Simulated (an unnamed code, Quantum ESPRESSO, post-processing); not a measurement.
# Charging 2H-TaS2, 1 layer, part 4 of 5

Aim: potential against charge for 2H-TaS2, 1 layer facing a metal electrode, and the capacitance that follows.

Quantum ESPRESSO 7.5; plane-wave DFT, LDA, GBRV ultrasoft pseudopotentials; geometry by the unnamed code with PAW datasets.

So far. Step 7 (Ground state: charge 0.029 e): The electrode's potential over the Fermi level goes from 7.876 to 9.572 eV, the far face's from 6.195 to 6.203 eV.

## (8) Self-consistent run: charge 0.058 e

File q5.in:

```
&control
  prefix = 'q5'
  outdir = './out'
  pseudo_dir = './pseudo'
  calculation = 'scf'
  tprnfor = .true.
/
&system
  ibrav = 0
  nat = 3
  ntyp = 2
  ecutwfc = 40
  ecutrho = 200
  occupations = 'smearing'
  smearing = 'fd'
  degauss = 0.004
  assume_isolated = 'esm'
  esm_bc = 'bc3'
  tot_charge = 0.058
/
&electrons
  conv_thr = 1e-08
  mixing_beta = 0.4
  electron_maxstep = 120
  mixing_mode = 'local-TF'
  startingpot = 'file'
/
ATOMIC_SPECIES
  S   32.0600  s_lda_v1.4.uspp.F.UPF
  Ta  180.9479  ta_lda_v1.uspp.F.UPF
CELL_PARAMETERS angstrom
  3.34078257692083 0.00000000000000 0.00000000000000
  -1.67039128846042 2.89320258013388 0.00000000000000
  0.00000000000000 0.00000000000000 19.48796024440000
ATOMIC_POSITIONS crystal
  S   0.333333333333 0.666666666667 -0.028899944755
  Ta  -0.000000000000 -0.000000000000 0.051313723209
  S   0.333333333333 0.666666666667 0.131527411915
K_POINTS automatic
  30 30 1 0 0 0
```

Launch:

```sh
> cp -r out/q4.save out/q5.save
> OMP_NUM_THREADS=1 mpirun -n 4 pw.x -nk 4 -in q5.in > q5.out
```

Log:

```text
[banner, memory and clock lines left out]
Program PWSCF v.7.5 starts
[...]
Message from routine setup:
[...]
number of electrons       =        24.94
     number of Kohn-Sham states=           16
     kinetic-energy cutoff     =      40.0000  Ry
     charge density cutoff     =     200.0000  Ry
[...]
number of k points=    91  Fermi-Dirac smearing, width (Ry)=  0.0040
[...]
Dense  grid:    60759 G-vectors     FFT dimensions: (  30,  30, 180)
[...]
The initial density is read from file :
[...]
negative rho (up, down):  9.467E-02 0.000E+00
     Starting wfcs are   21 randomized atomic wfcs
[...]
negative rho (up, down):  9.477E-02 0.000E+00
[...]
estimated scf accuracy    <       0.06761645 Ry
[...]
negative rho (up, down):  9.550E-02 0.000E+00
[...]
estimated scf accuracy    <       0.03534471 Ry
[...]
negative rho (up, down):  9.558E-02 0.000E+00
[...]
estimated scf accuracy    <       0.00296942 Ry
[...]
negative rho (up, down):  9.463E-02 0.000E+00
[...]
estimated scf accuracy    <       0.01126743 Ry
[...]
negative rho (up, down):  9.451E-02 0.000E+00
[...]
estimated scf accuracy    <       0.00084954 Ry
[...]
negative rho (up, down):  9.444E-02 0.000E+00
[...]
estimated scf accuracy    <       0.00039258 Ry
[...]
negative rho (up, down):  9.441E-02 0.000E+00
[...]
estimated scf accuracy    <       0.00132276 Ry
[...]
negative rho (up, down):  9.436E-02 0.000E+00
[...]
estimated scf accuracy    <       0.00108320 Ry
[...]
negative rho (up, down):  9.442E-02 0.000E+00
[...]
estimated scf accuracy    <       0.00040178 Ry
[...]
negative rho (up, down):  9.463E-02 0.000E+00
[...]
estimated scf accuracy    <       0.00009632 Ry
[...]
negative rho (up, down):  9.457E-02 0.000E+00
[...]
estimated scf accuracy    <       0.00001586 Ry
[...]
negative rho (up, down):  9.462E-02 0.000E+00
[...]
estimated scf accuracy    <       0.00007988 Ry
[...]
negative rho (up, down):  9.460E-02 0.000E+00
[...]
estimated scf accuracy    <       0.00006366 Ry
[...]
negative rho (up, down):  9.464E-02 0.000E+00
[...]
estimated scf accuracy    <       0.00001673 Ry
[...]
negative rho (up, down):  9.471E-02 0.000E+00
[...]
estimated scf accuracy    <       0.00047277 Ry
[...]
negative rho (up, down):  9.469E-02 0.000E+00
[...]
estimated scf accuracy    <       0.00036450 Ry
[...]
negative rho (up, down):  9.467E-02 0.000E+00
[...]
estimated scf accuracy    <       0.00029322 Ry
[...]
negative rho (up, down):  9.469E-02 0.000E+00
[...]
estimated scf accuracy    <       0.00014350 Ry
[...]
negative rho (up, down):  9.476E-02 0.000E+00
[...]
estimated scf accuracy    <       0.00018064 Ry
[...]
negative rho (up, down):  9.470E-02 0.000E+00
[...]
estimated scf accuracy    <       0.00004850 Ry
[...]
negative rho (up, down):  9.473E-02 0.000E+00
[...]
estimated scf accuracy    <       0.00003960 Ry
[...]
negative rho (up, down):  9.471E-02 0.000E+00
[...]
estimated scf accuracy    <       0.00000411 Ry
[...]
negative rho (up, down):  9.471E-02 0.000E+00
[...]
estimated scf accuracy    <       0.00000326 Ry
[...]
negative rho (up, down):  9.472E-02 0.000E+00
[...]
estimated scf accuracy    <       0.00000029 Ry
[...]
negative rho (up, down):  9.475E-02 0.000E+00
[...]
estimated scf accuracy    <       0.00000136 Ry
[...]
negative rho (up, down):  9.478E-02 0.000E+00
[...]
estimated scf accuracy    <       0.00000147 Ry
[...]
negative rho (up, down):  9.479E-02 0.000E+00
[...]
estimated scf accuracy    <       0.00000056 Ry
[...]
negative rho (up, down):  9.480E-02 0.000E+00
[...]
estimated scf accuracy    <       0.00000013 Ry
[...]
negative rho (up, down):  9.479E-02 0.000E+00
[...]
estimated scf accuracy    <       0.00000048 Ry
[...]
negative rho (up, down):  9.479E-02 0.000E+00
[...]
estimated scf accuracy    <       0.00000024 Ry
[...]
negative rho (up, down):  9.479E-02 0.000E+00
[...]
estimated scf accuracy    <       0.00000014 Ry
[...]
negative rho (up, down):  9.479E-02 0.000E+00
[...]
estimated scf accuracy    <       0.00000006 Ry
[...]
negative rho (up, down):  9.479E-02 0.000E+00
[...]
estimated scf accuracy    <       0.00000004 Ry
[...]
negative rho (up, down):  9.479E-02 0.000E+00
[...]
estimated scf accuracy    <       0.00000003 Ry
[...]
negative rho (up, down):  9.479E-02 0.000E+00
[...]
estimated scf accuracy    <       0.00000003 Ry
[...]
negative rho (up, down):  9.479E-02 0.000E+00
[...]
estimated scf accuracy    <       0.00000083 Ry
[...]
negative rho (up, down):  9.479E-02 0.000E+00
[...]
estimated scf accuracy    <       0.00000056 Ry
[...]
negative rho (up, down):  9.480E-02 0.000E+00
[...]
the Fermi energy is   -12.9827 ev
!    total energy              =    -190.29174102 Ry
     estimated scf accuracy    <          3.1E-09 Ry
     smearing contrib. (-TS)   =      -0.00180424 Ry
     internal energy E=F+TS    =    -190.28993678 Ry
[...]
one-electron contribution =   -6939.42683094 Ry
     hartree contribution      =    3458.62007727 Ry
     xc contribution           =     -58.79284538 Ry
     ewald contribution        =    3349.30966227 Ry
     convergence has been achieved in  38 iterations
     negative rho (up, down):  9.480E-02 0.000E+00
[...]
Total force =     0.032009     Total SCF correction =     0.000135
[...]
```

Read from the output:

- Fermi energy: -12.98 eV
- vacuum line at the lower end of the cell, over the Fermi level: 6.220 eV
- slope of the potential above: 1.082 eV/Å
- vacuum line at the upper end of the cell, over the Fermi level: 12.98 eV

The electrode's potential over the Fermi level goes from 9.572 to 12.980 eV, the far face's from 6.203 to 6.220 eV.

Gauss's law asks for a slope of 180.95 q/A = 1.086 eV/Å in the gap; the run gives 1.082.

Each curve counts from the Fermi level of its own run.

The potential energy (potential at -0.029 e) oscillates, so the rows of the table below give means over windows of 1 Å about each position, cut where the curve ends. Its maxima inside the range that stand out by 2 % of the span (Å: eV): 0.2: -5.05, 1.8: -5.08, 4.3: 5.56. Its minima: -0.5: -11.7, 1.1: -6.21, 2.5: -11.7.

The runs together. The potential energy by z; means over each step:

| z (Å) | potential at -0.029 e (eV) | potential at -0.0145 e (eV) | potential at 0 e (eV) | potential at 0.0145 e (eV) | potential at 0.029 e (eV) | potential at 0.058 e (eV) |
| --- | --- | --- | --- | --- | --- | --- |
| -9 | 6.17 | 6.17 | 6.19 | 6.20 | 6.20 | 6.22 |
| -8 | 6.17 | 6.17 | 6.19 | 6.20 | 6.20 | 6.22 |
| -7 | 6.17 | 6.17 | 6.19 | 6.19 | 6.20 | 6.22 |
| -6 | 6.17 | 6.17 | 6.19 | 6.19 | 6.20 | 6.22 |
| -5 | 6.17 | 6.17 | 6.19 | 6.19 | 6.20 | 6.22 |
| -4 | 6.17 | 6.17 | 6.18 | 6.19 | 6.20 | 6.22 |
| -3 | 6.14 | 6.14 | 6.16 | 6.16 | 6.17 | 6.19 |
| -2 | 5.43 | 5.43 | 5.44 | 5.45 | 5.45 | 5.47 |
| -1 | -4.42 | -4.42 | -4.41 | -4.41 | -4.41 | -4.40 |
| 0 | -7.25 | -7.26 | -7.26 | -7.26 | -7.26 | -7.26 |
| 1 | -6.10 | -6.11 | -6.10 | -6.11 | -6.11 | -6.11 |
| 2 | -7.26 | -7.25 | -7.24 | -7.23 | -7.22 | -7.20 |
| 3 | -4.48 | -4.44 | -4.40 | -4.37 | -4.33 | -4.26 |
| 4 | 5.12 | 5.28 | 5.44 | 5.61 | 5.78 | 6.13 |
| 5 | 5.36 | 5.76 | 6.16 | 6.56 | 6.97 | 7.81 |
| 6 | 4.86 | 5.52 | 6.18 | 6.86 | 7.54 | 8.92 |
| 7 | 4.32 | 5.25 | 6.19 | 7.13 | 8.08 | 10.0 |
| 8 | 3.77 | 4.98 | 6.19 | 7.40 | 8.63 | 11.1 |
| 9 | 3.23 | 4.70 | 6.19 | 7.67 | 9.17 | 12.2 |

## (9) Potential against charge, and the capacitance

This step gave:

| Property | Result |
| --- | --- |
| mean capacitance (straight-line fit) | 1.420 μF/cm² |
| effective gap ε₀/C | 6.234 Å |

Table of electrode's potential less the Fermi level by charge of the slab:

| charge of the slab (1e13 e/cm²) | electrode's potential less the Fermi level (eV) |
| --- | --- |
| -3.00 | 2.83 |
| -1.50 | 4.50 |
| 0.00 | 6.19 |
| 1.50 | 7.88 |
| 3.00 | 9.57 |
| 6.00 | 13.0 |

Differential capacitance against charge of the slab:

| charge of the slab (1e13 e/cm²) | differential capacitance (μF/cm²) |
| --- | --- |
| -2.25 | 1.44 |
| -0.75 | 1.43 |
| 0.75 | 1.42 |
| 2.25 | 1.42 |
| 4.50 | 1.41 |

## (10) SCF with pw.x: between two electrodes with a field of 0.002 Ry/bohr

bc2 puts electrodes at both ends of the cell; esm_efield times the cell length sets the bias between them, and the slab stays neutral.

File bc2.in:

```
&control
  prefix = 'bc2'
  outdir = './out'
  pseudo_dir = './pseudo'
  calculation = 'scf'
  tprnfor = .true.
/
&system
  ibrav = 0
  nat = 3
  ntyp = 2
  ecutwfc = 40
  ecutrho = 200
  occupations = 'smearing'
  smearing = 'fd'
  degauss = 0.004
  assume_isolated = 'esm'
  esm_bc = 'bc2'
  esm_efield = 0.002
/
&electrons
  conv_thr = 1e-07
  mixing_beta = 0.4
  electron_maxstep = 120
  mixing_mode = 'local-TF'
/
ATOMIC_SPECIES
  S   32.0600  s_lda_v1.4.uspp.F.UPF
  Ta  180.9479  ta_lda_v1.uspp.F.UPF
CELL_PARAMETERS angstrom
  3.34078257692083 0.00000000000000 0.00000000000000
  -1.67039128846042 2.89320258013388 0.00000000000000
  0.00000000000000 0.00000000000000 19.48796024440000
ATOMIC_POSITIONS crystal
  S   0.333333333333 0.666666666667 -0.080213678335
  Ta  -0.000000000000 -0.000000000000 -0.000000010371
  S   0.333333333333 0.666666666667 0.080213678335
K_POINTS automatic
  30 30 1 0 0 0
```

Launch:

```sh
> OMP_NUM_THREADS=1 mpirun -n 4 pw.x -nk 4 -in bc2.in > bc2.out
```

Log:

```text
[banner, memory and clock lines left out]
Program PWSCF v.7.5 starts
[citation notice left out]

[...]
Message from routine setup:
[...]
bravais-lattice index     =            0
     lattice parameter (alat)  =       6.3132  a.u.
     unit-cell volume          =    1271.1302 (a.u.)^3
     number of atoms/cell      =            3
     number of atomic types    =            2
     number of electrons       =        25.00
     number of Kohn-Sham states=           17
     kinetic-energy cutoff     =      40.0000  Ry
     charge density cutoff     =     200.0000  Ry
     scf convergence threshold =      1.0E-07
     mixing beta               =       0.4000
     number of iterations used =            8  local-TF  mixing
     Exchange-correlation= SLA  PZ   NOGX NOGC
                           (   1   1   0   0   0   0   0)

     Effective Screening Medium Method
     Boundary Conditions: Metal-Slab-Metal
     total charge in unit cell        =   0.0000
     field strength                   =   0.0020 Ry/a.u.
     grid points for fit at edges     =        4

[...]
PseudoPot. # 1 for S  read from file:
     ./pseudo/s_lda_v1.4.uspp.F.UPF
     Pseudo is Ultrasoft + core correction, Zval =  6.0
     Generated by new atomic code, or converted to UPF format
     Using radial grid of  907 points,  6 beta functions with:
                l(1) =   0
                l(2) =   0
                l(3) =   1
                l(4) =   1
                l(5) =   2
                l(6) =   2
     Q(r) pseudized with  8 coefficients,  rinner =    1.300   1.300   1.300
                                                       1.300   1.300

     PseudoPot. # 2 for Ta read from file:
     ./pseudo/ta_lda_v1.uspp.F.UPF
     Pseudo is Ultrasoft + core correction, Zval = 13.0
     Generated by new atomic code, or converted to UPF format
     Using radial grid of  921 points,  7 beta functions with:
                l(1) =   0
                l(2) =   0
                l(3) =   1
                l(4) =   1
                l(5) =   2
                l(6) =   2
                l(7) =   3
     Q(r) pseudized with  6 coefficients,  rinner =    1.300   1.300   1.300
                                                       1.300   1.300   1.300
                                                       1.300

     atomic species   valence    mass     pseudopotential
     S                 6.00    32.06000     S ( 1.00)
     Ta               13.00   180.94790     Ta( 1.00)

      6 Sym. Ops. (no inversion) found

[...]
number of k points=    91  Fermi-Dirac smearing, width (Ry)=  0.0040
[...]
Dense  grid:    60759 G-vectors     FFT dimensions: (  30,  30, 180)

     Smooth grid:    43475 G-vectors     FFT dimensions: (  25,  25, 150)

     Initial potential from superposition of free atoms

     starting charge      24.9990, renormalised to      25.0000

     negative rho (up, down):  8.826E-02 0.000E+00
     Starting wfcs are   21 randomized atomic wfcs

     Self-consistent Calculation

     iteration #  1     ecut=    40.00 Ry     beta= 0.40
     Davidson diagonalization with overlap
     ethr =  1.00E-02,  avg # of iterations =  1.8

     Threshold (ethr) on eigenvalues was too large:
     Diagonalizing with lowered threshold

     Davidson diagonalization with overlap
     ethr =  7.33E-04,  avg # of iterations =  6.9

     negative rho (up, down):  8.848E-02 0.000E+00

     total energy              =    -190.30150124 Ry
     estimated scf accuracy    <       0.13448834 Ry

     iteration #  2     ecut=    40.00 Ry     beta= 0.40
[...]
negative rho (up, down):  8.950E-02 0.000E+00

[...]
total energy              =    -190.29390606 Ry
     estimated scf accuracy    <       0.04918026 Ry

     iteration #  3     ecut=    40.00 Ry     beta= 0.40
[...]
negative rho (up, down):  8.911E-02 0.000E+00

[...]
total energy              =    -190.33367463 Ry
     estimated scf accuracy    <       0.02052466 Ry

     iteration #  4     ecut=    40.00 Ry     beta= 0.40
[...]
negative rho (up, down):  9.159E-02 0.000E+00

[...]
total energy              =    -190.33023176 Ry
     estimated scf accuracy    <       0.06202752 Ry

     iteration #  5     ecut=    40.00 Ry     beta= 0.40
[...]
negative rho (up, down):  9.172E-02 0.000E+00

[...]
total energy              =    -190.33230860 Ry
     estimated scf accuracy    <       0.01900027 Ry

     iteration #  6     ecut=    40.00 Ry     beta= 0.40
[...]
negative rho (up, down):  9.178E-02 0.000E+00

[...]
total energy              =    -190.33051358 Ry
     estimated scf accuracy    <       0.01638694 Ry

[...]
iteration # 18     ecut=    40.00 Ry     beta= 0.40
[...]
negative rho (up, down):  9.276E-02 0.000E+00

[...]
total energy              =    -190.33267216 Ry
     estimated scf accuracy    <       0.00000147 Ry

     iteration # 19     ecut=    40.00 Ry     beta= 0.40
[...]
negative rho (up, down):  9.277E-02 0.000E+00

[...]
total energy              =    -190.33266450 Ry
     estimated scf accuracy    <       0.00000119 Ry

     iteration # 20     ecut=    40.00 Ry     beta= 0.40
[...]
negative rho (up, down):  9.279E-02 0.000E+00

[...]
total energy              =    -190.33266534 Ry
     estimated scf accuracy    <       0.00000021 Ry

     iteration # 21     ecut=    40.00 Ry     beta= 0.40
[...]
negative rho (up, down):  9.280E-02 0.000E+00

[...]
End of self-consistent calculation

          k = 0.0000 0.0000 0.0000 (  5463 PWs)   bands (ev):

   -73.6824 -40.1628 -40.0474 -40.0474 -19.5819 -18.0186 -11.1875  -8.0842
    -8.0842  -7.1669  -6.9505  -6.9505  -4.6775  -2.4548  -2.4548  -2.3439
    -2.3438

          k = 0.0000 0.0385 0.0000 (  5435 PWs)   bands (ev):

   -73.6823 -40.1620 -40.0505 -40.0480 -19.5662 -18.0138 -11.1681  -8.1350
    -8.0698  -7.2798  -6.9770  -6.8684  -4.6921  -2.4699  -2.4197  -2.3786
    -2.3550

[...]
the Fermi energy is    -5.6877 ev

!    total energy              =    -190.33266591 Ry
     estimated scf accuracy    <       0.00000003 Ry
     smearing contrib. (-TS)   =      -0.00170295 Ry
     internal energy E=F+TS    =    -190.33096296 Ry

     The total energy is F=E-TS. E is the sum of the following terms:
     one-electron contribution =   -3621.06362072 Ry
     hartree contribution      =    1806.11122836 Ry
     xc contribution           =     -58.82902881 Ry
     ewald contribution        =    1683.45045820 Ry

     convergence has been achieved in  21 iterations

     negative rho (up, down):  9.280E-02 0.000E+00

     Forces acting on atoms (cartesian axes, Ry/au):

     atom    1 type  1   force =     0.00000000    0.00000000    0.02390499
     atom    2 type  2   force =     0.00000000   -0.00000000   -0.00068692
     atom    3 type  1   force =     0.00000000   -0.00000000   -0.02320106

     Total force =     0.033320     Total SCF correction =     0.000552

[...]
```

Read from the output:

| Quantity | Value |
| --- | --- |
| Fermi energy | -5.688 eV |
| slope of the potential below | -0.06982 eV/Å |
| vacuum line at the lower end of the cell, over the Fermi level | 6.690 eV |
| slope of the potential above | -0.06977 eV/Å |
| vacuum line at the upper end of the cell, over the Fermi level | 5.688 eV |

Electrostatic potential energy of an electron; zero at the Fermi level. The potential energy, planar mean by z:

| z (Å) | potential energy, planar mean (eV) |
| --- | --- |
| -9.5 | 6.67 |
| -9.0 | 6.64 |
| -8.5 | 6.60 |
| -8.0 | 6.57 |
| -7.5 | 6.53 |
| -7.0 | 6.50 |
| -6.5 | 6.46 |
| -6.0 | 6.43 |
| -5.5 | 6.39 |
| -5.0 | 6.36 |
| -4.5 | 6.32 |
| -4.0 | 6.27 |
| -3.5 | 6.16 |
| -3.0 | 5.73 |
| -2.5 | 3.76 |
| -2.0 | -4.55 |
| -1.5 | -11.6 |
| -1.0 | -5.97 |
| -0.5 | -5.76 |
| 0.0 | -6.21 |
| 0.5 | -5.77 |
| 1.0 | -5.98 |
| 1.5 | -11.6 |
| 2.0 | -4.57 |
| 2.5 | 3.73 |
| 3.0 | 5.65 |
| 3.5 | 6.02 |
| 4.0 | 6.07 |
| 4.5 | 6.05 |
| 5.0 | 6.02 |
| 5.5 | 5.98 |
| 6.0 | 5.95 |
| 6.5 | 5.91 |
| 7.0 | 5.88 |
| 7.5 | 5.84 |
| 8.0 | 5.81 |
| 8.5 | 5.77 |
| 9.0 | 5.74 |
| 9.5 | 5.70 |

The set field of 0.051 V/Å over 19.5 Å is a bias of 1.00 V; the two ends of the cell differ by 1.00 eV. The slope in the vacuum is 0.070 eV/Å in size, more than the set field, because the slab carries little of the drop.

[end of part 4 of 5]

[Logs are printed without paths, hosts, clocks, repeated set-up lines and the standing remarks that a program may print on its own settings, such as how far it seeks lower states.]

[Hosts, paths, dates, database ids (printed as entryN), source tags and the programs' standing remarks are cut or masked in the printed files.]

[Maps of the electrostatic potential energy from the unnamed code leave out the sawtooth potential of an applied field or a dipole correction, so their vacuum need not be flat; planar profiles and work functions include it.]
